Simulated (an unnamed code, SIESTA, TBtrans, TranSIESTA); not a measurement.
# Transport through Cu chain with an N atom bridging one bond, part 2 of 4

Aim: how much does the transmission of Cu chain with an N atom bridging one bond hang on the level of theory, and what does each level cost? The current runs along the third cell vector; the first and last atoms are layers of the leads.

SIESTA 5.4.2, TranSIESTA 5.4.2, TBtrans 5.4.2 and the unnamed code; PBE, numerical atomic orbitals (DZP), PseudoDojo norm-conserving files converted to PSML; other levels are named step by step (the session's first sound run).

So far. Step 2 (Bulk run of the lead): SIESTA lists orbital radii in bohr. The longest on the lead's atoms, 6.29 bohr, is 3.33 Å, so two such orbitals overlap up to 6.66 Å; the nearest atoms of layers two apart are 11.50 Å apart. The projectors of the pseudopotentials let the Hamiltonian reach a little farther than the overlap. Step 3 (Self-consistent junction, 0 V, case PBE, DZP): The open region is not held to a fixed charge; it ends 0.028 electron over neutrality, which is small.

In doubt: a PseudoDojo file used here is known to give poor structures and forces, which bears on pressures, cells, forces and phonons.

**4. T(E) at 0 V, case PBE, DZP**

This step: PBE, numerical atomic orbitals (DZP), PseudoDojo norm-conserving files converted to PSML; open system by non-equilibrium Green functions (TBtrans 5.4.2).

With the Hamiltonian fixed, the transmission follows on an energy grid along the real axis; no further self-consistency is needed.

Contents of TBT.fdf:

```
TS.Voltage 0 eV
%block TBT.k
  1 0 0 0.0
  0 1 0 0.0
  0 0 1 0.0
%endblock TBT.k
%block TBT.Contour.line
  from -2.0125 eV to 2.0125 eV
  delta 0.025 eV
  method mid-rule
%endblock TBT.Contour.line
TBT.T.Bulk true
TBT.DOS.Gf true
TBT.T.Eig 3
TBT.Elecs.Eta 0.0001 eV
TBT.DOS.A true
TBT.Current.Orb true
%include DEV.fdf
```

The run is started by

```
$ OMP_NUM_THREADS=1 mpirun -n 2 tbtrans TBT.fdf > dzp.tbt0.out
```

Numbers of over 12 decimals in the logs are rounded to 6 here.

The program printed:

```text
[set-up: chosen lines alone; mixer, timer, moment and ruler lines and repeats of a warning are left out throughout]
                           *  WELCOME TO TBtrans  *
reinit: Reading from file TBT.fdf
reinit: System Label: DEV
tbt: Number of transport k-points = 1
tbt: Electronic temperature (reference)             =  300.0000 K
tbt: No applied bias
tbt:           >> Electrodes <<
tbt: >> Left
tbt:   Chemical shift                               =    0.000000 eV
tbt:   Electronic temperature                       =  300.000000 K
tbt:   Electrode self-energy imaginary Eta          =  0.1000E-03 eV
tbt: >> Right
tbt:   Chemical shift                               =    0.000000 eV
tbt:   Electronic temperature                       =  300.000000 K
tbt:   Electrode self-energy imaginary Eta          =  0.1000E-03 eV
ts:              >> TBtrans contour <<
 Left principal cell is perfect!
 Right principal cell is perfect!
Region (5): [A]-device
  [ 5 -- 9 ]
  [ 1 -- 4 ]
  [ 5 -- 6 ]
  [ 10 -- 13 ]
  [ 8 -- 9 ]
Region (3): [TRI] device region
tbt: Estimated file size of DEV.TBT.nc: 3.990 MB
[...]
Currents (ensure entire Fermi function window):
Left -> Right, V [V] / I [A]:  0.00000     V /  0.00000     A
Left -> Right, V [V] / P [W]:  0.00000     V /  0.00000     W
```

This step gave:

- transmission at the Fermi level: 0.9380
- open channels of the lead: 0.9996
- conductance: 0.9719 G₀
- thermopower: 10.12 μV/K

One spin. Table of transmission by energy, zero at the Fermi level:

energy (eV), transmission and a bar:
```
   -2.000       0.73 ############
   -1.900       0.23 ####
   -1.800       0.02 
   -1.700       0.01 
   -1.600       0.12 ##
   -1.550       1.32 #####################
   -1.500       1.26 ####################
   -1.400       1.18 ###################
   -1.300       1.18 ###################
   -1.200       1.84 ##############################
   -1.100       1.61 ##########################
   -1.075       1.62 ##########################
   -1.000       1.57 #########################
   -0.900       1.47 ########################
   -0.800       1.37 ######################
   -0.700       1.29 #####################
   -0.600       1.24 ####################
   -0.500       1.18 ###################
   -0.400       1.16 ###################
   -0.300       1.15 ###################
   -0.200       1.16 ###################
   -0.100       1.15 ###################
    0.000       0.94 ###############
    0.100       0.89 ##############
    0.200       0.85 ##############
    0.300       0.81 #############
    0.400       0.76 ############
    0.500       0.70 ###########
    0.600       0.63 ##########
    0.700       0.56 #########
    0.800       0.49 ########
    0.900       0.43 #######
    1.000       0.37 ######
    1.100       0.32 #####
    1.200       0.27 ####
    1.300       0.23 ####
    1.400       0.20 ###
    1.500       0.17 ###
    1.600       0.15 ##
    1.700       0.13 ##
    1.800       0.12 ##
    1.900       0.11 ##
    2.000       0.10 #
```

Mulliken DOS an atom, one spin over height of the atomic layer and energy from the Fermi level.

Ten even steps from '_' (0.02 states/eV) to '@' (2.92 states/eV), each cell a mean:
```
__________
__________
__________
__________
__________
__________
__________
__________
__________
__________
____..____
....::....
==__..__==
%%......%%
**......**
**......**
**......**
@@++==++@@
##..__..##
**::__::**
__..__..__
__--__--__
```
Columns: height of the atomic layer (Å) from 10.3 to 17.4 (not evenly spaced); rows upwards: energy from the Fermi level (eV) from -2 to 2.

One spin. Table of open channels of the lead by energy, zero at the Fermi level:

energy (eV), open channels of the lead and a bar from the least value:
```
   -2.000       1.00 
   -1.800       1.00 
   -1.600       1.00 
   -1.400       3.00 ############
   -1.200       3.00 ############
   -1.000       4.00 ##################
   -0.800       4.00 ##################
   -0.600       4.00 ##################
   -0.400       5.98 ##############################
   -0.200       4.00 ##################
    0.000       1.00 
    0.200       1.00 
    0.400       1.00 
    0.600       1.00 
    0.800       1.00 
    1.000       1.00 
    1.200       1.00 
    1.400       1.00 
    1.600       1.00 
    1.800       1.00 
    2.000       1.00
```

The density of states, device has structure finer than the step of the table below, so its rows give means over 0.2 eV, whole bins alone (the curve runs from -2 to 2 eV). Peaks (eV: height): -1.57: 9.81, -1.20: 24.8, -0.60: 26.0, 0.03: 4.23.

One spin; device region. The density of states, device by energy, zero at the Fermi level; means over each step:

| energy (eV) | density of states, device (states/eV) |
| --- | --- |
| -1.8 | 1.78 |
| -1.6 | 4.57 |
| -1.4 | 5.73 |
| -1.2 | 8.44 |
| -1.0 | 5.55 |
| -0.8 | 4.83 |
| -0.6 | 8.02 |
| -0.4 | 5.79 |
| -0.2 | 2.99 |
| 0.0 | 1.95 |
| 0.2 | 0.933 |
| 0.4 | 0.865 |
| 0.6 | 0.805 |
| 0.8 | 0.742 |
| 1.0 | 0.677 |
| 1.2 | 0.617 |
| 1.4 | 0.566 |
| 1.6 | 0.525 |
| 1.8 | 0.493 |

Eigenchannel transmission against energy, zero at the Fermi level:

| energy (eV) | channel 1 | channel 2 | channel 3 |
| --- | --- | --- | --- |
| -2.000 | 0.730 | 2.2e-10 | 3.6e-11 |
| -1.900 | 0.228 | 1.4e-10 | 3.5e-11 |
| -1.800 | 0.0200 | 3.6e-10 | 3.3e-10 |
| -1.700 | 0.0134 | 2.2e-8 | 2.7e-9 |
| -1.600 | 0.121 | 1.8e-6 | 8.7e-7 |
| -1.500 | 0.765 | 0.384 | 0.110 |
| -1.400 | 0.799 | 0.288 | 0.0930 |
| -1.300 | 0.845 | 0.228 | 0.104 |
| -1.200 | 0.920 | 0.733 | 0.189 |
| -1.100 | 0.992 | 0.427 | 0.163 |
| -1.000 | 0.937 | 0.457 | 0.145 |
| -0.900 | 0.909 | 0.398 | 0.135 |
| -0.800 | 0.908 | 0.315 | 0.129 |
| -0.700 | 0.919 | 0.227 | 0.129 |
| -0.600 | 0.972 | 0.158 | 0.0935 |
| -0.500 | 0.952 | 0.130 | 0.0919 |
| -0.400 | 0.960 | 0.140 | 0.0520 |
| -0.300 | 0.965 | 0.156 | 0.0268 |
| -0.200 | 0.967 | 0.175 | 0.0115 |
| -0.100 | 0.964 | 0.181 | 0.00185 |
| 0.000 | 0.938 | 2.3e-6 | 4.6e-10 |
| 0.100 | 0.894 | 1.3e-8 | 3.7e-11 |
| 0.200 | 0.855 | 6.5e-10 | 2.7e-11 |
| 0.300 | 0.810 | 1.1e-10 | 2.6e-11 |
| 0.400 | 0.757 | 2.9e-11 | 2.6e-11 |
| 0.500 | 0.696 | 2.6e-11 | 1.0e-11 |
| 0.600 | 0.629 | 2.5e-11 | 4.4e-12 |
| 0.700 | 0.560 | 2.5e-11 | 2.2e-12 |
| 0.800 | 0.492 | 2.5e-11 | 1.2e-12 |
| 0.900 | 0.428 | 2.4e-11 | 7.5e-13 |
| 1.000 | 0.368 | 2.4e-11 | 5.4e-13 |
| 1.100 | 0.316 | 2.4e-11 | 5.2e-13 |
| 1.200 | 0.270 | 2.4e-11 | 5.2e-13 |
| 1.300 | 0.232 | 2.3e-11 | 5.5e-13 |
| 1.400 | 0.200 | 2.3e-11 | 6.0e-13 |
| 1.500 | 0.173 | 2.3e-11 | 6.7e-13 |
| 1.600 | 0.151 | 2.3e-11 | 7.9e-13 |
| 1.700 | 0.134 | 2.2e-11 | 9.5e-13 |
| 1.800 | 0.120 | 2.2e-11 | 1.2e-12 |
| 1.900 | 0.109 | 2.2e-11 | 1.5e-12 |
| 2.000 | 0.101 | 2.2e-11 | 2.0e-12 |

The conductance is 0.972 G0. By hand: With G0 = 2e²/h = 77.48 µS, G = 0.972 × 77.48 µS = 75.3 µS, a resistance of 13.3 kΩ.

**5. The same cell by plane waves**

This step: PBE, plane waves with PAW; transmission by layers (unnamed code).

Plane waves have no basis tied to the atoms, so this run checks the orbital bases from outside. It uses PAW potentials and a periodic cell whose end atoms stand for the leads. Level: PBE, plane waves with PAW; transmission by layers.

Contents of input.yaml:

```yaml
crystal:
  lattice:
    - [9.0, 0.0, 0.0]
    - [0.0, 9.0, 0.0]
    - [0.0, 0.0, 27.8]
  atoms:
    - { symbol: Cu, position: [0.5, 0.5, 0.0413669065] }
    - { symbol: Cu, position: [0.5, 0.5, 0.1241007194] }
    - { symbol: Cu, position: [0.5, 0.5, 0.2068345324] }
    - { symbol: Cu, position: [0.5, 0.5, 0.2895683453] }
    - { symbol: Cu, position: [0.5, 0.5, 0.3723021583] }
    - { symbol: Cu, position: [0.5, 0.5, 0.4550359712] }
    - { symbol: "N", position: [0.629229185, 0.5, 0.5] }
    - { symbol: Cu, position: [0.5, 0.5, 0.5449640288] }
    - { symbol: Cu, position: [0.5, 0.5, 0.6276978417] }
    - { symbol: Cu, position: [0.5, 0.5, 0.7104316547] }
    - { symbol: Cu, position: [0.5, 0.5, 0.7931654676] }
    - { symbol: Cu, position: [0.5, 0.5, 0.8758992806] }
    - { symbol: Cu, position: [0.5, 0.5, 0.9586330935] }
kpoints:
  mp_grid: { grid: [1, 1, 3] }
hamiltonian:
  xc: pbe
scf:
  occupations: { method: fermi_dirac, width: 0.05 }
output:
  transmission:
    leads: [[0, 1]]
    e_range: [-2.0, 2.0]
    de: 0.05
    kmesh: [1, 1]
    reduced_basis: true
  write_potential: true
  write_density: true
  volumetric_format: npy
```

The run is started by

```
$ dft run input.yaml --threads 2 --pin off --max-ram 4096MiB --backend cpu --events-out ev --progress --plain --runs-dir out
```

The program printed:

```text
Engine: dft, aarch64-unknown-linux-gnu
Pseudopotentials: kind: paw
Pseudopotential: Cu, paw, valence charge 19, recommended cutoff 420 eV (normal), Cu.paw
Pseudopotential: N, paw, valence charge 5, recommended cutoff 420 eV (normal), N.paw
Functional definition: PBE
  parameter kappa = 0.804
  parameter beta = 0.066725
  exchange = pbe_x(kappa = kappa, mu = beta*pi^2/3)
  correlation = pbe_c(beta = beta)
Crystal: 13 atoms, lattice volume = 2251.800 Å³
Basis set: ecut = 420 eV, 44033 PW (Γ)
Bands: 140, of which v1, the nominal top of the filled ones, is band 117 counted from 1 (116 counted from 0)
Symmetry: 4 space group operations
Space group: Pmm2 (ITA 25), of the structure as read, at distance tolerance 1.3e-4 Å
k-points: 2 of 3
Non-local potential: Cu, projectors of the file, l = 0: 3, l = 1: 2, l = 2: 3, l = 3: 1
Non-local potential: N, projectors of the file, l = 0: 2, l = 1: 2, l = 2: 1
PAW form: soft (Blöchl's): semilocal exchange-correlation on the pseudo side does not see the compensation charge
PAW one-centre angular grid: Cu, 590 points (default); XC on 64 Gauss nodes
PAW one-centre angular grid: N, 110 points (default); XC on 64 Gauss nodes
Initial density: superposition of atomic densities (neutral atoms: chi_scale 0, normalization atom), corrected by the library's trained network
Initial wavefunctions: pseudopotential atomic-orbital guess
Functional: x = pbe(κ = 0.804, μ = 0.219515), c = pbe(β = 0.066725)
SCF iter   1: F=—  HF=-79860.146123 eV  |F-HF|=—  |Δ(HF+E_count)|=         —  Δρ=4.49e-3  dr2=2.21e0  ethr=1.77e-3  ⟨swp⟩=8.5  Hψ=1141  notcnv=0  defer=12
preconditioner: auto → LDOS  [metal: Δε(μ)=0.052 eV  Ē_g=5.072 eV  σ=0.050 eV  W_gap=0.25  n_scr=252 (ndim 8)  ℏωp=9.2 eV  f_vac=0.799  D(μ)=27.94/eV (n_scr^D=112)  β→1.0]
SCF iter   2: F=—  HF=-79860.019618 eV  |F-HF|=—  |Δ(HF+E_count)|=   1.27e-1  Δρ=3.53e-3  dr2=2.51e-1  ethr=9.48e-4  ⟨swp⟩=2.0  Hψ=340  notcnv=0  defer=25
SCF iter   3: F=—  HF=-79860.073605 eV  |F-HF|=—  |Δ(HF+E_count)|=   5.40e-2  Δρ=4.24e-3  dr2=4.62e-1  ethr=1.08e-4  ⟨swp⟩=2.0  Hψ=412  notcnv=0  defer=25
SCF iter   4: F=—  HF=-79860.091024 eV  |F-HF|=—  |Δ(HF+E_count)|=   1.74e-2  Δρ=9.14e-4  dr2=2.42e-2  ethr=1.08e-4  ⟨swp⟩=3.0  Hψ=407  notcnv=0  defer=25
SCF iter   5: F=—  HF=-79860.110557 eV  |F-HF|=—  |Δ(HF+E_count)|=   1.95e-2  Δρ=1.01e-3  dr2=2.07e-2  ethr=1.04e-5  ⟨swp⟩=2.0  Hψ=449  notcnv=0  defer=25
SCF iter   6: F=—  HF=-79860.108750 eV  |F-HF|=—  |Δ(HF+E_count)|=   1.81e-3  Δρ=6.85e-4  dr2=1.44e-2  ethr=8.90e-6  ⟨swp⟩=2.0  Hψ=355  notcnv=0  defer=25
SCF iter   7: F=—  HF=-79860.110635 eV  |F-HF|=—  |Δ(HF+E_count)|=   1.88e-3  Δρ=5.77e-4  dr2=1.09e-2  ethr=6.17e-6  ⟨swp⟩=1.0  Hψ=255  notcnv=0  defer=25
SCF iter   8: F=—  HF=-79860.110939 eV  |F-HF|=—  |Δ(HF+E_count)|=   3.04e-4  Δρ=4.39e-4  dr2=3.33e-3  ethr=4.67e-6  ⟨swp⟩=1.0  Hψ=255  notcnv=0  defer=25
SCF iter   9: F=—  HF=-79860.111301 eV  |F-HF|=—  |Δ(HF+E_count)|=   3.62e-4  Δρ=2.44e-4  dr2=1.11e-3  ethr=1.43e-6  ⟨swp⟩=2.0  Hψ=388  notcnv=0  defer=25
[...]
SCF iter  14: F=—  HF=-79860.113464 eV  |F-HF|=—  |Δ(HF+E_count)|=   2.78e-6  Δρ=1.55e-5  dr2=5.53e-6  ethr=1.60e-8  ⟨swp⟩=1.0  Hψ=255  notcnv=0  defer=25
SCF iter  15: F=—  HF=-79860.113465 eV  |F-HF|=—  |Δ(HF+E_count)|=   8.92e-7  Δρ=1.26e-5  dr2=5.07e-6  ethr=2.37e-9  ⟨swp⟩=2.0  Hψ=386  notcnv=0  defer=25
SCF iter  16: F=—  HF=-79860.113471 eV  |F-HF|=—  |Δ(HF+E_count)|=   5.91e-6  Δρ=5.52e-6  dr2=8.36e-7  ethr=2.17e-9  ⟨swp⟩=2.0  Hψ=289  notcnv=0  defer=25
SCF iter  17: F=—  HF=-79860.113471 eV  |F-HF|=—  |Δ(HF+E_count)|=   6.92e-7  Δρ=2.36e-6  dr2=1.94e-7  ethr=3.59e-10  ⟨swp⟩=2.0  Hψ=365  notcnv=0  defer=25
SCF iter  18: F=-79860.113471 eV  HF=-79860.113471 eV  |F-HF|=9.47e-9  |Δ(HF+E_count)|=   1.38e-7  Δρ=1.23e-6  dr2=3.49e-8  ethr=4.29e-11  ⟨swp⟩=15.0  Hψ=1041  notcnv=0
SCF 1 converged in 18 iterations: F = -79860.113471 eV  dr2 = 3.49e-8
[...]
transmission: 4 of 37 steps passed
transmission: 8 of 37 steps passed
```

Wall time 12 min (2 threads); peak memory 3.3 GiB.

The run was cut off at its time limit.

The time given ran out before the run ended, so this step gives no result.

**6. The junction at zero bias, case energy shift 0.02 Ry**

This step: PBE, numerical atomic orbitals (DZP), PseudoDojo norm-conserving files converted to PSML; open system by non-equilibrium Green functions (TranSIESTA 5.4.2).

Changed here: energy shift 0.02 Ry. The energy shift sets how far the orbitals reach: a smaller one gives longer tails, which matter for tunnelling. The electrode was run again at this level first.

Contents of DEV.fdf:

```
SystemLabel DEV
NumberOfAtoms 13
NumberOfSpecies 2
%block ChemicalSpeciesLabel
  1 29 Cu
  2 7 N
%endblock ChemicalSpeciesLabel
LatticeConstant 1.0 Ang
%block LatticeVectors
  9.000000 0.000000 0.000000
  0.000000 9.000000 0.000000
  0.000000 0.000000 27.800000
%endblock LatticeVectors
AtomicCoordinatesFormat Ang
%block AtomicCoordinatesAndAtomicSpecies
  4.500000 4.500000 1.150000 1
  4.500000 4.500000 3.450000 1
  4.500000 4.500000 5.750000 1
  4.500000 4.500000 8.050000 1
  4.500000 4.500000 10.350000 1
  4.500000 4.500000 12.650000 1
  5.663063 4.500000 13.900000 2
  4.500000 4.500000 15.150000 1
  4.500000 4.500000 17.450000 1
  4.500000 4.500000 19.750000 1
  4.500000 4.500000 22.050000 1
  4.500000 4.500000 24.350000 1
  4.500000 4.500000 26.650000 1
%endblock AtomicCoordinatesAndAtomicSpecies
XC.Functional GGA
XC.Authors PBE
PAO.BasisSize DZP
PAO.EnergyShift 0.02 Ry
PAO.SplitNorm 0.15
Mesh.Cutoff 300 Ry
ElectronicTemperature 300 K
Spin non-polarized
MaxSCFIterations 200
SCF.MustConverge true
SCF.DM.Tolerance 0.002
SCF.H.Tolerance 0.03 eV
TS.SCF.DM.Tolerance 0.0001
TS.SCF.H.Tolerance 2.205e-04 Ry
SCF.Mixer.Method Pulay
SCF.Mixer.Weight 0.1
SCF.Mixer.History 10
WriteMullikenPop 1
%block kgrid.MonkhorstPack
  1 0 0 0.0
  0 1 0 0.0
  0 0 6 0.0
%endblock kgrid.MonkhorstPack
%block TS.Elecs
  Left
  Right
%endblock TS.Elecs
%block TS.Elec.Left
  HS ELEC.TSHS
  DM-init bulk
  chemical-potential Left
  semi-inf-direction -A3
  electrode-position 1
  bulk true
  Eta 0.0001 eV
  Out-of-core true
  tbt.Out-of-core false
%endblock TS.Elec.Left
%block TS.Elec.Right
  HS ELEC.TSHS
  DM-init bulk
  chemical-potential Right
  semi-inf-direction +A3
  electrode-position end -1
  bulk true
  Eta 0.0001 eV
  Out-of-core true
  tbt.Out-of-core false
%endblock TS.Elec.Right
%block TS.ChemPots
  Left
  Right
%endblock TS.ChemPots
%block TS.ChemPot.Left
  mu V/2
  contour.eq
    begin
      C-Left
      T-Left
    end
%endblock TS.ChemPot.Left
%block TS.Contour.C-Left
  part circle
  from -130.0 eV + V/2 to -10 kT + V/2
  points 40
  method g-legendre
%endblock TS.Contour.C-Left
%block TS.Contour.T-Left
  part tail
  from prev to inf
  points 10
  method g-fermi
%endblock TS.Contour.T-Left
%block TS.ChemPot.Right
  mu -V/2
  contour.eq
    begin
      C-Right
      T-Right
    end
%endblock TS.ChemPot.Right
%block TS.Contour.C-Right
  part circle
  from -130.0 eV - V/2 to -10 kT - V/2
  points 40
  method g-legendre
%endblock TS.Contour.C-Right
%block TS.Contour.T-Right
  part tail
  from prev to inf
  points 10
  method g-fermi
%endblock TS.Contour.T-Right
TS.Elecs.Neglect.Principal true
TS.Contours.Eq.Pole 2.5 eV
%block TS.Contours.nEq
  neq
%endblock TS.Contours.nEq
%block TS.Contour.nEq.neq
  part line
  from -|V|/2 - 5 kT to |V|/2 + 5 kT
  delta 0.02 eV
  method mid-rule
%endblock TS.Contour.nEq.neq
SaveElectrostaticPotential true
DM.UseSaveDM true
SolutionMethod transiesta
TS.Voltage 0 eV
TS.SCF.dQ.Converge false
TS.Contours.nEq.Eta 0.005 eV
```

The run is started by

```
$ OMP_NUM_THREADS=1 mpirun -n 2 siesta DEV.fdf > short.scf0.out
```

The program printed:

```text
[...]
initatomlists: Number of atoms, orbitals, and projectors:     13   241   224
siesta: k-grid: Number of k-points = 4
ts: Voltage                                         =    0.0000 Volts
Attempting to read DM, EDM from TSDE file... Failed...
Attempting to read DM from file... Failed...
InitMesh: MESH = 96 x 96 x 300 = 2764800
[...]
iscf     Eharris(eV)        E_KS(eV)     FreeEng(eV)     dDmax    Ef(eV) dHmax(eV)
[...]
ts-scf:   11   -73916.611138   -73916.623623   -73916.623623  0.001163 -3.414723  0.002894
[...]
ts-q:    80.691    75.666     0.336    75.666     0.336  0.291E-01
ts-scf:   14   -73916.626289   -73916.626330   -73916.626330  0.000007 -3.414723  0.000100
[...]
SCF Convergence by DM+H criterion
max |DM_out - DM_in|         :     0.0000073788
max |H_out - H_in|      (eV) :     0.0000997486
     Q(TS) - Q(dev)          :     0.0291206053
SCF cycle converged after 14 iterations
Total charge                  [Q]  :    233.02912
Excess charge                [dQ]  :  2.91206E-02
siesta:         Total =  -62118.045058
siesta:         Fermi =      -3.414723
dhscf: Vacuum level (max, mean) =    1.054369    0.211699 eV
Job completed
```

The open region is not held to a fixed charge; it ends 0.029 electron over neutrality, which is small.

**7. T(E) at 0 V, case energy shift 0.02 Ry**

This step: PBE, numerical atomic orbitals (DZP), PseudoDojo norm-conserving files converted to PSML; open system by non-equilibrium Green functions (TBtrans 5.4.2).

TBT.fdf is that of step 4.

The run is started by

```
$ OMP_NUM_THREADS=1 mpirun -n 2 tbtrans TBT.fdf > short.tbt0.out
```

The program printed:

```text
[set-up: chosen lines alone; mixer, timer, moment and ruler lines and repeats of a warning are left out throughout]
                           *  WELCOME TO TBtrans  *
reinit: Reading from file TBT.fdf
reinit: System Label: DEV
tbt: Number of transport k-points = 1
tbt: Electronic temperature (reference)             =  300.0000 K
tbt: No applied bias
tbt:           >> Electrodes <<
tbt: >> Left
tbt:   Chemical shift                               =    0.000000 eV
tbt:   Electronic temperature                       =  300.000000 K
[...]
tbt:   Chemical shift                               =    0.000000 eV
tbt:   Electronic temperature                       =  300.000000 K
tbt:   Electrode self-energy imaginary Eta          =  0.1000E-03 eV
ts:              >> TBtrans contour <<
 Left principal cell is perfect!
 Right principal cell is perfect!
Region (5): [A]-device
  [ 5 -- 9 ]
  [ 1 -- 4 ]
  [ 5 -- 6 ]
  [ 10 -- 13 ]
  [ 8 -- 9 ]
Region (3): [TRI] device region
tbt: Estimated file size of DEV.TBT.nc: 3.792 MB
[...]
Currents (ensure entire Fermi function window):
Left -> Right, V [V] / I [A]:  0.00000     V /  0.00000     A
Left -> Right, V [V] / P [W]:  0.00000     V /  0.00000     W
```

One spin. The transmission by energy, zero at the Fermi level:

| energy (eV) | transmission |
| --- | --- |
| -2.000 | 0.0828 |
| -1.900 | 0.996 |
| -1.850 | 0.999 |
| -1.800 | 0.816 |
| -1.700 | 0.0326 |
| -1.600 | 0.0801 |
| -1.500 | 0.261 |
| -1.400 | 0.442 |
| -1.300 | 1.63 |
| -1.225 | 2.20 |
| -1.200 | 1.68 |
| -1.100 | 1.82 |
| -1.000 | 1.77 |
| -0.900 | 1.69 |
| -0.800 | 1.61 |
| -0.700 | 1.53 |
| -0.600 | 1.46 |
| -0.500 | 1.40 |
| -0.400 | 1.36 |
| -0.300 | 1.35 |
| -0.200 | 1.33 |
| -0.100 | 1.31 |
| 0.000 | 1.04 |
| 0.100 | 0.941 |
| 0.200 | 0.907 |
| 0.300 | 0.863 |
| 0.400 | 0.807 |
| 0.500 | 0.739 |
| 0.600 | 0.662 |
| 0.700 | 0.580 |
| 0.800 | 0.499 |
| 0.900 | 0.422 |
| 1.000 | 0.354 |
| 1.100 | 0.294 |
| 1.200 | 0.244 |
| 1.300 | 0.203 |
| 1.400 | 0.169 |
| 1.500 | 0.142 |
| 1.600 | 0.121 |
| 1.700 | 0.104 |
| 1.800 | 0.0911 |
| 1.900 | 0.0810 |
| 2.000 | 0.0734 |

The conductance is 1.08 G0, 11 % over that of the case PBE, DZP.

(Part 2 of 4 ends here.)

[Logs are printed without paths, hosts, clocks, repeated set-up lines and the standing remarks that a program may print on its own settings, such as how far it seeks lower states.]

[Hosts, paths, dates, database ids (printed as entryN), source tags and the programs' standing remarks are cut or masked in the printed files.]

[The hand estimate by Mott's formula is printed only where it lies within 25 % of the full integral.]
